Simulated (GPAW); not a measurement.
Entries from a set of simulations; values are calculated unless marked as measured.

```
Work function of CrSi2As4 monolayer at several levels
1.0
     3.57140    0.00000    0.00000
    -1.78570    3.09292    0.00000
     0.00000    0.00000   27.86580
As Si Cr
4 2 1
Direct
  0.00000 0.00000 0.32298
  0.33333 0.66667 0.44972
  0.33333 0.66667 0.55028
  0.00000 0.00000 0.67702
  0.33333 0.66667 0.36407
  0.33333 0.66667 0.63593
  0.00000 0.00000 0.50000
# method: GPAW, PAW setups; slab in vacuum (and 2 further levels or steps)
# program: GPAW 26.7.0
# settings of one run: mode pw, cutoff 400 eV, PBE, k mesh (9, 9), fermi-dirac smearing, smearing width 0.05 eV, nbands 200, dipole on, probe 6.8 Å, vac 9 Å
# cost: 9 runs, 39 min in all on 1 thread of Arm Neoverse V2, shared host (the runs of this entry)
# notes: This run has no spin polarisation, although Cr can carry a moment. The runs had no spin polarisation, so a magnetic state, which thin layers of d-metal atoms can have, wasn’t tested. The layer’s cell and atoms come from the relaxation; spin-orbit coupling and temperature are left out.
# work function, upper and lower face: 4.749 and 4.758 eV
# dipole along the normal: 5.8e-4 e Å
```

[Logs are printed without paths, hosts, clocks, repeated set-up lines and the standing remarks that a program may print on its own settings, such as how far it seeks lower states.]

[Hosts, paths, dates, database ids (printed as entryN), source tags and the programs' standing remarks are cut or masked in the printed files.]
